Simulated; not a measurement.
# I(V) of Ru(0001) / 4.5 Å / 1 layer Re(0001) / 4.5 Å / Ru(0001), part 2 of 2

Wanted: I(V), the biased transmission and the potential profile of Ru(0001) / 4.5 Å / 1 layer Re(0001) / 4.5 Å / Ru(0001).

unnamed code; plane-wave DFT, PBE, PAW files; density and current solved under bias between two reservoirs (Landauer), atoms on ideal sites; PAW set soft_1.

So far. Step 2 (With a voltage probe of 100 meV): The biased cycles converged, and the potential of a lead differs from one period to the next by at most 75 meV, more than the few hundredths of an eV wanted.

## (3) Coherent transport alone

The probe is taken away, which leaves coherent transport: elastic scattering and the film's resonances stay, the loss of phase and energy in the film goes, and states bound in the film are filled by rule, by the side they lie on.

The input, input.yaml:

```yaml
crystal:
  lattice:
    - [2.7058, 0.0, 0.0]
    - [-1.3529, 2.3432915376, 0.0]
    - [0.0, 0.0, 70.1009]
  atoms:
    - { symbol: Ru, position: [0.3333333333, 0.6666666667, 0.0998560646] }
    - { symbol: Ru, position: [0.6666666667, 0.3333333333, 0.130397042] }
    - { symbol: Ru, position: [0.3333333333, 0.6666666667, 0.1609380193] }
    - { symbol: Ru, position: [0.6666666667, 0.3333333333, 0.1914789967] }
    - { symbol: Ru, position: [0.3333333333, 0.6666666667, 0.2220199741] }
    - { symbol: Ru, position: [0.6666666667, 0.3333333333, 0.2525609514] }
    - { symbol: Ru, position: [0.3333333333, 0.6666666667, 0.2831019288] }
    - { symbol: Ru, position: [0.6666666667, 0.3333333333, 0.3136429062] }
    - { symbol: Ru, position: [0.3333333333, 0.6666666667, 0.3441838835] }
    - { symbol: Ru, position: [0.6666666667, 0.3333333333, 0.3747248609] }
    - { symbol: Ru, position: [0.3333333333, 0.6666666667, 0.4052658382] }
    - { symbol: Ru, position: [0.6666666667, 0.3333333333, 0.4358068156] }
    - { symbol: Re, position: [0.3333333333, 0.6666666667, 0.5] }
    - { symbol: Ru, position: [0.6666666667, 0.3333333333, 0.5641931844] }
    - { symbol: Ru, position: [0.3333333333, 0.6666666667, 0.5947341618] }
    - { symbol: Ru, position: [0.6666666667, 0.3333333333, 0.6252751391] }
    - { symbol: Ru, position: [0.3333333333, 0.6666666667, 0.6558161165] }
    - { symbol: Ru, position: [0.6666666667, 0.3333333333, 0.6863570938] }
    - { symbol: Ru, position: [0.3333333333, 0.6666666667, 0.7168980712] }
    - { symbol: Ru, position: [0.6666666667, 0.3333333333, 0.7474390486] }
    - { symbol: Ru, position: [0.3333333333, 0.6666666667, 0.7779800259] }
    - { symbol: Ru, position: [0.6666666667, 0.3333333333, 0.8085210033] }
    - { symbol: Ru, position: [0.3333333333, 0.6666666667, 0.8390619807] }
    - { symbol: Ru, position: [0.6666666667, 0.3333333333, 0.869602958] }
    - { symbol: Ru, position: [0.3333333333, 0.6666666667, 0.9001439354] }
kpoints:
  mp_grid: { grid: [8, 8, 1] }
hamiltonian:
  xc: pbe
  pseudopotentials: { kind: paw, paw: { folder: soft_1 } }
scf:
  occupations: { method: fermi_dirac, width: 0.1 }
  max_iter: 80
output:
  current_voltage:
    leads: [[5, 7], [18, 20]]
    bias: [0.5]
    kmesh: [16, 16]
    de: 0.036
    electrode_ends: [11, 13]
  write_potential: true
  write_density: true
  volumetric_format: npy
```

Command:

```bash
$ dft run input.yaml --threads 4 --pin off --max-ram 15360MiB --backend cpu --events-out ev --progress --plain --runs-dir out
```

Numbers of over 12 decimals in the logs are rounded to 6 here.

Output:

```text
[...]
Crystal: 25 atoms, lattice volume = 444.473 Å³
Basis set: ecut = 420 eV, 8797 PW (Γ)
Bands: 240, of which v1, the nominal top of the filled ones, is band 200 counted from 1 (199 counted from 0)
Symmetry: 12 space group operations
[...]
k-points: 10 of 64 (time reversal used)
[...]
SCF iter   1: F=—  HF=-151968.331725 eV  |F-HF|=—  |Δ(HF+E_count)|=         —  Δρ=1.05e-1  dr2=9.52e1  ethr=3.10e-3  ⟨swp⟩=6.8  Hψ=8805  notcnv=0  defer=15
[...]
SCF iter  13: F=-151952.679901 eV  HF=-151952.679901 eV  |F-HF|=2.83e-8  |Δ(HF+E_count)|=   5.97e-9  Δρ=7.39e-7  dr2=3.06e-8  ethr=2.51e-11  ⟨swp⟩=8.1  Hψ=5811  notcnv=0
SCF 1 converged in 13 iterations: F = -151952.679901 eV  dr2 = 3.06e-8
[...]
bias +0 V, iteration  1: dr2 2.63e-1 eV, mean Fermi level 16.7442 eV
bias +0 V, iteration  2: dr2 8.31e-3 eV, mean Fermi level 16.7467 eV
bias +0 V, iteration  3: dr2 1.64e-3 eV, mean Fermi level 16.7465 eV
bias +0 V, iteration  4: dr2 2.06e-4 eV, mean Fermi level 16.7470 eV
bias +0 V, iteration  5: dr2 1.78e-5 eV, mean Fermi level 16.7472 eV
bias +0 V, iteration  6: dr2 1.90e-6 eV, mean Fermi level 16.7472 eV
bias +0 V, iteration  7: dr2 6.89e-8 eV, mean Fermi level 16.7473 eV
bias +0.5 V, iteration  1: dr2 6.22e2 eV, mean Fermi level 16.7617 eV
bias +0.5 V, iteration  2: dr2 1.79e2 eV, mean Fermi level 16.7502 eV
bias +0.5 V, iteration  3: dr2 1.73e0 eV, mean Fermi level 16.7457 eV
bias +0.5 V, iteration  4: dr2 3.81e-1 eV, mean Fermi level 16.7445 eV
bias +0.5 V, iteration  5: dr2 3.46e-2 eV, mean Fermi level 16.7449 eV
bias +0.5 V, iteration  6: dr2 2.55e-3 eV, mean Fermi level 16.7448 eV
bias +0.5 V, iteration  7: dr2 1.38e-3 eV, mean Fermi level 16.7447 eV
bias +0.5 V, iteration  8: dr2 2.18e-4 eV, mean Fermi level 16.7447 eV
bias +0.5 V, iteration  9: dr2 6.69e-6 eV, mean Fermi level 16.7446 eV
bias +0.5 V, iteration 10: dr2 3.42e-7 eV, mean Fermi level 16.7446 eV
bias +0.5 V, iteration 11: dr2 6.46e-8 eV, mean Fermi level 16.7446 eV
transmission: 150 of 1500 steps passed
transmission: 300 of 1500 steps passed
[...]
transmission: 1590 of 1590 steps passed
[...]
SCF converged after 13 iterations
Free energy (F): -151952.679901 eV
[...]
Internal energy: -151951.905704 eV  (E = F + TS)
E sigma→0 (E₀):  -151952.292802 eV
Entropy (-TS):   -0.774197 eV (-30.968 meV/atom)
Fermi energy:    16.738427 eV
[...]
--- Band table (eV; the first three rows and the last of 10) ---
  k-point 0: bands = [... 196 lower, 15.5905, 15.7366, 15.7366, 15.7366, 15.7366, 15.7743, 16.0716, 16.0716, ... 36 higher]
  k-point 1: bands = [... 196 lower, 15.3273, 15.3727, 15.3727, 15.5324, 15.6293, 15.6293, 15.7419, 15.7462, ... 36 higher]
  k-point 2: bands = [... 196 lower, 16.0214, 16.0214, 16.1168, 16.1254, 16.1651, 16.2066, 16.2555, 16.2555, ... 36 higher]
  k-point 9: bands = [... 196 lower, 17.2052, 17.3944, 17.4001, 17.4113, 17.4137, 17.6590, 17.6590, 17.6940, ... 36 higher]
--- Current–voltage curve ---
[...]
electrodes : end at 30.55 and 39.55 Å
  density    : 429 bands, filled at a thermal energy of 1.000e-1 eV; current at 300 K
[...]
At 0 V the conductance is 6.7474e-6 S, 1.0642e14 S/m².
  At 0.5 V, more electrons lie in bound states, which couple to no lead and are filled by their side, than have moved since 0 V: before a thin film that holds them the field can be low. See output.current_voltage.electrode_ends.
```

The job ended after 9.4 min (4 threads of Arm Neoverse V1, shared host; peak memory 4.7 GiB).

Numbers from this step:

| Property | Result |
| --- | --- |
| conductance at 0 V | 1.06e14 S/m² |
| conductance at 0 V per cell | 0.08708 G₀ |
| current at 0.5 V | 3.14e-6 A |
| voltage drop at 0.5 V | 0.4462 V |
| I/V at the lowest positive bias, per cell | 0.08101 G₀ |

Cell area 6.340 Å². Table of current through one cell, I by bias:

| bias (V) | current through one cell, I (μA) |
| --- | --- |
| 0.000 | 0 |
| 0.500 | 3.14 |

Curves for up to five of the biases; the window between the two Fermi levels is ±V/2. Table of transmission per spin, zone mean by energy, zero at the mean Fermi level; read off at these points:

| energy (eV) | 0 V | 0.5 V |
| --- | --- | --- |
| -0.540 | - | 0.0571 |
| -0.504 | - | 0.0416 |
| -0.432 | - | 0.0530 |
| -0.396 | - | 0.0783 |
| -0.324 | - | 0.118 |
| -0.288 | 0.0917 | 0.0976 |
| -0.216 | 0.148 | 0.0652 |
| -0.180 | 0.167 | 0.0558 |
| -0.144 | 0.133 | 0.0575 |
| -0.108 | 0.155 | 0.0906 |
| -0.072 | 0.141 | 0.103 |
| -0.036 | 0.103 | 0.0670 |
| 0.000 | 0.0703 | 0.0668 |
| 0.036 | 0.0669 | 0.0863 |
| 0.072 | 0.0942 | 0.0950 |
| 0.144 | 0.0667 | 0.0771 |
| 0.180 | 0.111 | 0.0622 |
| 0.216 | 0.110 | 0.0939 |
| 0.288 | 0.167 | 0.0716 |
| 0.324 | - | 0.0568 |
| 0.396 | - | 0.0445 |
| 0.432 | - | 0.0270 |
| 0.504 | - | 0.0367 |
| 0.540 | - | 0.0304 |

The open channels of the leads at 0 V, zone mean by energy, zero at the Fermi level:

| energy (eV) | channels left | channels right |
| --- | --- | --- |
| -0.288 | 1.5 | 1.5 |
| -0.252 | 1.5 | 1.5 |
| -0.216 | 1.5 | 1.5 |
| -0.180 | 1.55 | 1.55 |
| -0.144 | 1.45 | 1.45 |
| -0.108 | 1.45 | 1.45 |
| -0.072 | 1.45 | 1.45 |
| -0.036 | 1.48 | 1.48 |
| 0.000 | 1.48 | 1.48 |
| 0.036 | 1.31 | 1.31 |
| 0.072 | 1.31 | 1.31 |
| 0.108 | 1.34 | 1.34 |
| 0.144 | 1.29 | 1.29 |
| 0.180 | 1.34 | 1.34 |
| 0.216 | 1.48 | 1.48 |
| 0.252 | 1.48 | 1.48 |
| 0.288 | 1.48 | 1.48 |

Table of Hartree potential energy less that at 0 V, planar mean, 0.5 V by z:

z (Å), Hartree potential energy less that at 0 V, planar mean, 0.5 V (eV) and a bar from the least value:
```
        2      0.093 #####################
        4      0.189 ##########################
        6      0.250 ##############################
        8      0.247 ##############################
       10      0.247 ##############################
       12      0.245 ##############################
       14      0.241 #############################
       16      0.238 #############################
       18      0.233 #############################
       20      0.228 #############################
       22      0.221 ############################
       24      0.207 ###########################
       26      0.209 ############################
       28      0.210 ############################
       30      0.218 ############################
       32      0.171 #########################
       34      0.070 ###################
       36      0.038 #################
       38     -0.121 ########
       40     -0.220 ##
       42     -0.214 ##
       44     -0.225 ##
       46     -0.229 ##
       48     -0.235 #
       50     -0.237 #
       52     -0.238 #
       54     -0.242 #
       56     -0.246 #
       58     -0.250 
       60     -0.252 
       62     -0.253 
       64     -0.255 
       66     -0.200 ###
       68     -0.106 #########
       70     -0.009 ###############
```

The conductance at 0 V is 1.1e14 S/m², 3.9 % under the 1.1e14 S/m² of the last finished run.

## (4) Results

```
conductance at 0 V, with the probe       : 1.1e14 S/m²
current density at 0.5 V, with the probe : 5.42e13 A/m²
voltage drop at 0.5 V, with the probe    : 0.436 V
```

In words: With the voltage probe the junction passes 5.4e13 A/m² at 0.5 V and has a conductance of 1.1e14 S/m² at 0 V. With 0.091 G0 per surface cell the junction lies between tunnelling and contact. 87.2 % of the bias falls between the cuts in the two leads at 0.5 V, the rest at the reservoirs. The leads' potential fails to repeat by up to 75 meV, more than the few hundredths of an eV wanted. On every other k-point the current with the probe differs by up to 33 % (at 0.5 V), so the mesh isn't converged. On every other k-point the current without the probe differs by up to 34 % (at 0.5 V), so the mesh isn't converged. With the voltage probe the current at 0.5 V is 1.10 times that of coherent transport alone, a difference no larger than the currents' own change on the half mesh. Spin-orbit coupling is left out, which matters for Re. Re(0001) is compressed by 2.0 % in plane to fit Ru(0001).

[Logs are printed without paths, hosts, clocks, repeated set-up lines and the standing remarks that a program may print on its own settings, such as how far it seeks lower states.]

[Hosts, paths, dates, database ids (printed as entryN), source tags and the programs' standing remarks are cut or masked in the printed files.]
